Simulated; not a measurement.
# Simulated STM of Ag(511), part 2 of 2

What would an STM show on Ag(511) at several biases?

Plane-wave DFT, PBEsol, built-in PAW (the session's first sound run).

So far, work function, upper face (eV): step 2 (relaxing the slab) 4.32.

### Step 3. Band densities for the images (continued)

Band density in the cb plane at fractional x = 0.042, with atoms of Ag within 0.2 Å of it.

Ten steps, logarithmic in the rise over the least value, from '0' (0.00 Å⁻³) to '9' (0.10 Å⁻³), each cell a mean:
```
00011234555556655555555555565565544321000000
00001234455567875555555555555566654321000000
00001123445568975555555555555566655321000000
00000112345567875555556655555556665421000000
00000112345566666555556676545556665421000000
00000012344556665555566787645556654321000000
00000012345555555555556677655555554321000000
00000112345565555666556555555555543211000000
00000123456665555666655555555555543210000000
00000123456665555666655555555665543210000000
00000123456665555555555555456766543210000000
00001123456655555555555555457766543110000000
00001223455555555555555555557666542100000000
00001234455555555555555555556666532100000000
00011234555555577666555555566665432100000000
00012345555555699866555555666655422100000000
00012345565555799866555556666654321100000000
00012355666554678766555556786654322100000000
00012455666555556665555556997655432100000000
00012345666555555555555546998655432110000000
00012345565555555555555555787655543210000000
```
Columns run along c (16.0 Å, from fractional 0.20 to 0.85 of the cell), rows up along b (7.7 Å). Atoms in or near the plane, at fractional coordinates: Ag at (0.43, 0.22), Ag at (0.59, 0.08).

By hand: a state at energy E under a flat barrier decays with κ = 0.512 √(barrier in eV) Å⁻¹. For the window at +0.05 V the mean barrier is 4.34 − (+0.03) = 4.31 eV, so κ = 1.06 Å⁻¹ for states at the zone centre; the fit gives 1.10 Å⁻¹. It is larger, as for states with momentum along the surface, which decay faster.

Over the biases and setpoints the corrugation runs from 0.46 to 0.87 Å.

### Step 4. Varying the input

A run with a changed input: it repeats the earlier run that gave the images with kpoints.mp_grid.grid from [22, 8, 1] to [5, 2, 1]; its output block differs too.

Contents of input.yaml:

```yaml
crystal:
  lattice:
    - [2.89206674, 0.0, 0.0]
    - [-1.44603337, 7.51380979, 0.0]
    - [0.0, 0.0, 24.87120867]
  atoms:
    - { symbol: Ag, position: [0.555555555, 0.11111111, 0.3417606323] }
    - { symbol: Ag, position: [0.74074074, 0.48148148, 0.3734085058] }
    - { symbol: Ag, position: [0.925925925, 0.85185185, 0.4050563794] }
    - { symbol: Ag, position: [0.1110487048, 0.2216765545, 0.4331240421] }
    - { symbol: Ag, position: [0.2969414897, 0.593866248, 0.4646635149] }
    - { symbol: Ag, position: [0.4840195383, 0.9677924433, 0.4979506971] }
    - { symbol: Ag, position: [0.6664863713, 0.3322731371, 0.5270484496] }
    - { symbol: Ag, position: [0.8528270766, 0.7055360916, 0.5568200599] }
    - { symbol: Ag, position: [0.0424052937, 0.0840602218, 0.5927563689] }
    - { symbol: Ag, position: [0.2250476882, 0.4497484431, 0.6180982829] }
    - { symbol: Ag, position: [0.4081401304, 0.8155118213, 0.6462076738] }
kpoints:
  mp_grid: { grid: [5, 2, 1] }
hamiltonian:
  xc: pbesol
scf:
  occupations: { method: fermi_dirac, width: 0.05 }
  convergence: { dr2_threshold: 1.0e-09 }
  n_extra_bands: 23
efield:
  axis: 3
  dipole_correction: true
  ramp_position: 0.97
  ramp_width: 0.06
output:
  band_densities: [{ e_range: [-0.4, 0] }, { e_range: [0, 0.4] }]
  write_potential: true
  write_density: true
  volumetric_format: npy
```

Command:

```console
$ dft run input.yaml --threads 4 --pin off --max-ram 6144MiB --backend cpu --events-out ev --progress --plain --runs-dir out
```

Elapsed: 10 s, on 4 threads of INTEL XEON PLATINUM 8581C at 2.10GHz (Emerald Rapids), shared host; peak memory 1.6 GiB.

| quantity | this run | earlier run | difference |
| --- | --- | --- | --- |
| work function, upper face (eV) | 4.244 | 4.337 | -0.093 |
| work function, lower face (eV) | 4.186 | 4.277 | -0.091 |
| dipole along the normal (e·Å) | -0.006941 | -0.007199 | 2.6e-4 |
| decay constant at -0.4 V (Å⁻¹) | 1.137 | 1.105 | 0.032 |
| corrugation at -0.4 V, setpoint from 3 Å (Å) | 1.242 | 0.7626 | 0.48 |
| decay constant at +0.4 V (Å⁻¹) | 1.070 | 1.079 | -0.0096 |
| corrugation at +0.4 V, setpoint from 3 Å (Å) | 0.8774 | 0.7156 | 0.16 |

What moves beyond 0.01 in its unit (for the dipole 0.5 % and 5e-5 e·Å, for corrugations under 0.1 Å a tenth of their size): corrugation at -0.4 V, setpoint from 3 Å (+0.48 Å), corrugation at +0.4 V, setpoint from 3 Å (+0.162 Å), work function, upper face (-0.0928 eV), work function, lower face (-0.0907 eV) and dipole along the normal (+0.000259 e·Å), among others.

The change shows in the results, which are not taken further.

### Step 5. A changed input

Another changed input: it repeats the earlier run that gave the images with total_charge to 1 and kpoints.mp_grid.grid from [22, 8, 1] to [11, 4, 1]; its output block differs too.

Changes to input.yaml since step 4:

```diff
@@ -18,3 +18,3 @@
 kpoints:
-  mp_grid: { grid: [5, 2, 1] }
+  mp_grid: { grid: [11, 4, 1] }
 hamiltonian:
@@ -35 +35,2 @@
   volumetric_format: npy
+total_charge: 1
```

Run time: 0.03 s. Hardware: 4 threads; peak memory 0.04 GiB.

The input was rejected at the start.

The program's message: “Error: efield: with total_charge ≠ 0 without external_charges — the saw-weighted dipole of a charged cell depends on the ramp position (the isolated-slab reference a dipole correction restores does no …”

### Step 6. Summary of results

```
work function                                                        : 4.34 eV
filled states, sample bias -0.05 V, setpoint the mean density at 3 Å : corrugation 0.76 Å, highest over Ag
filled states, sample bias -0.05 V, setpoint the mean density at 5 Å : corrugation 0.56 Å, highest over Ag
filled states, sample bias -0.4 V, setpoint the mean density at 3 Å  : corrugation 0.76 Å, highest over Ag
filled states, sample bias -0.4 V, setpoint the mean density at 5 Å  : corrugation 0.50 Å, highest over Ag
filled states, sample bias -1.2 V, setpoint the mean density at 3 Å  : corrugation 0.87 Å, highest over Ag
filled states, sample bias -1.2 V, setpoint the mean density at 5 Å  : corrugation 0.54 Å, highest over Ag
empty states, sample bias +0.05 V, setpoint the mean density at 3 Å  : corrugation 0.80 Å, highest over Ag
empty states, sample bias +0.05 V, setpoint the mean density at 5 Å  : corrugation 0.46 Å, highest over Ag
empty states, sample bias +0.4 V, setpoint the mean density at 3 Å   : corrugation 0.72 Å, highest over Ag
empty states, sample bias +0.4 V, setpoint the mean density at 5 Å   : corrugation 0.48 Å, highest over Ag
empty states, sample bias +1.2 V, setpoint the mean density at 3 Å   : corrugation 0.83 Å, highest over Ag
empty states, sample bias +1.2 V, setpoint the mean density at 5 Å   : corrugation 0.58 Å, highest over Ag
```

What this shows: The bright spots lie over Ag in the filled states and over Ag in the empty states, with corrugations from 0.46 to 0.87 Å. Between 3 and 5 Å the density falls as exp(−2κz) with κ from 1.06 to 1.15 Å⁻¹, so the current drops by a factor of 8.4 to 9.9 per ångström. On this stepped face the corrugation is mostly the profile of the step. Windows of 0.1 eV or less hold few states of the mesh, so their images are sensitive to sampling. The Tersoff-Hamann model takes an s-wave tip and leaves out forces between tip and sample. The in-plane cell was held at the value typed in, not relaxed. Spin-orbit coupling is left out, which matters for the bands of elements this heavy.

[Logs are printed without paths, hosts, clocks, repeated set-up lines and the standing remarks that a program may print on its own settings, such as how far it seeks lower states.]

[Hosts, paths, dates, database ids (printed as entryN), source tags and the programs' standing remarks are cut or masked in the printed files.]
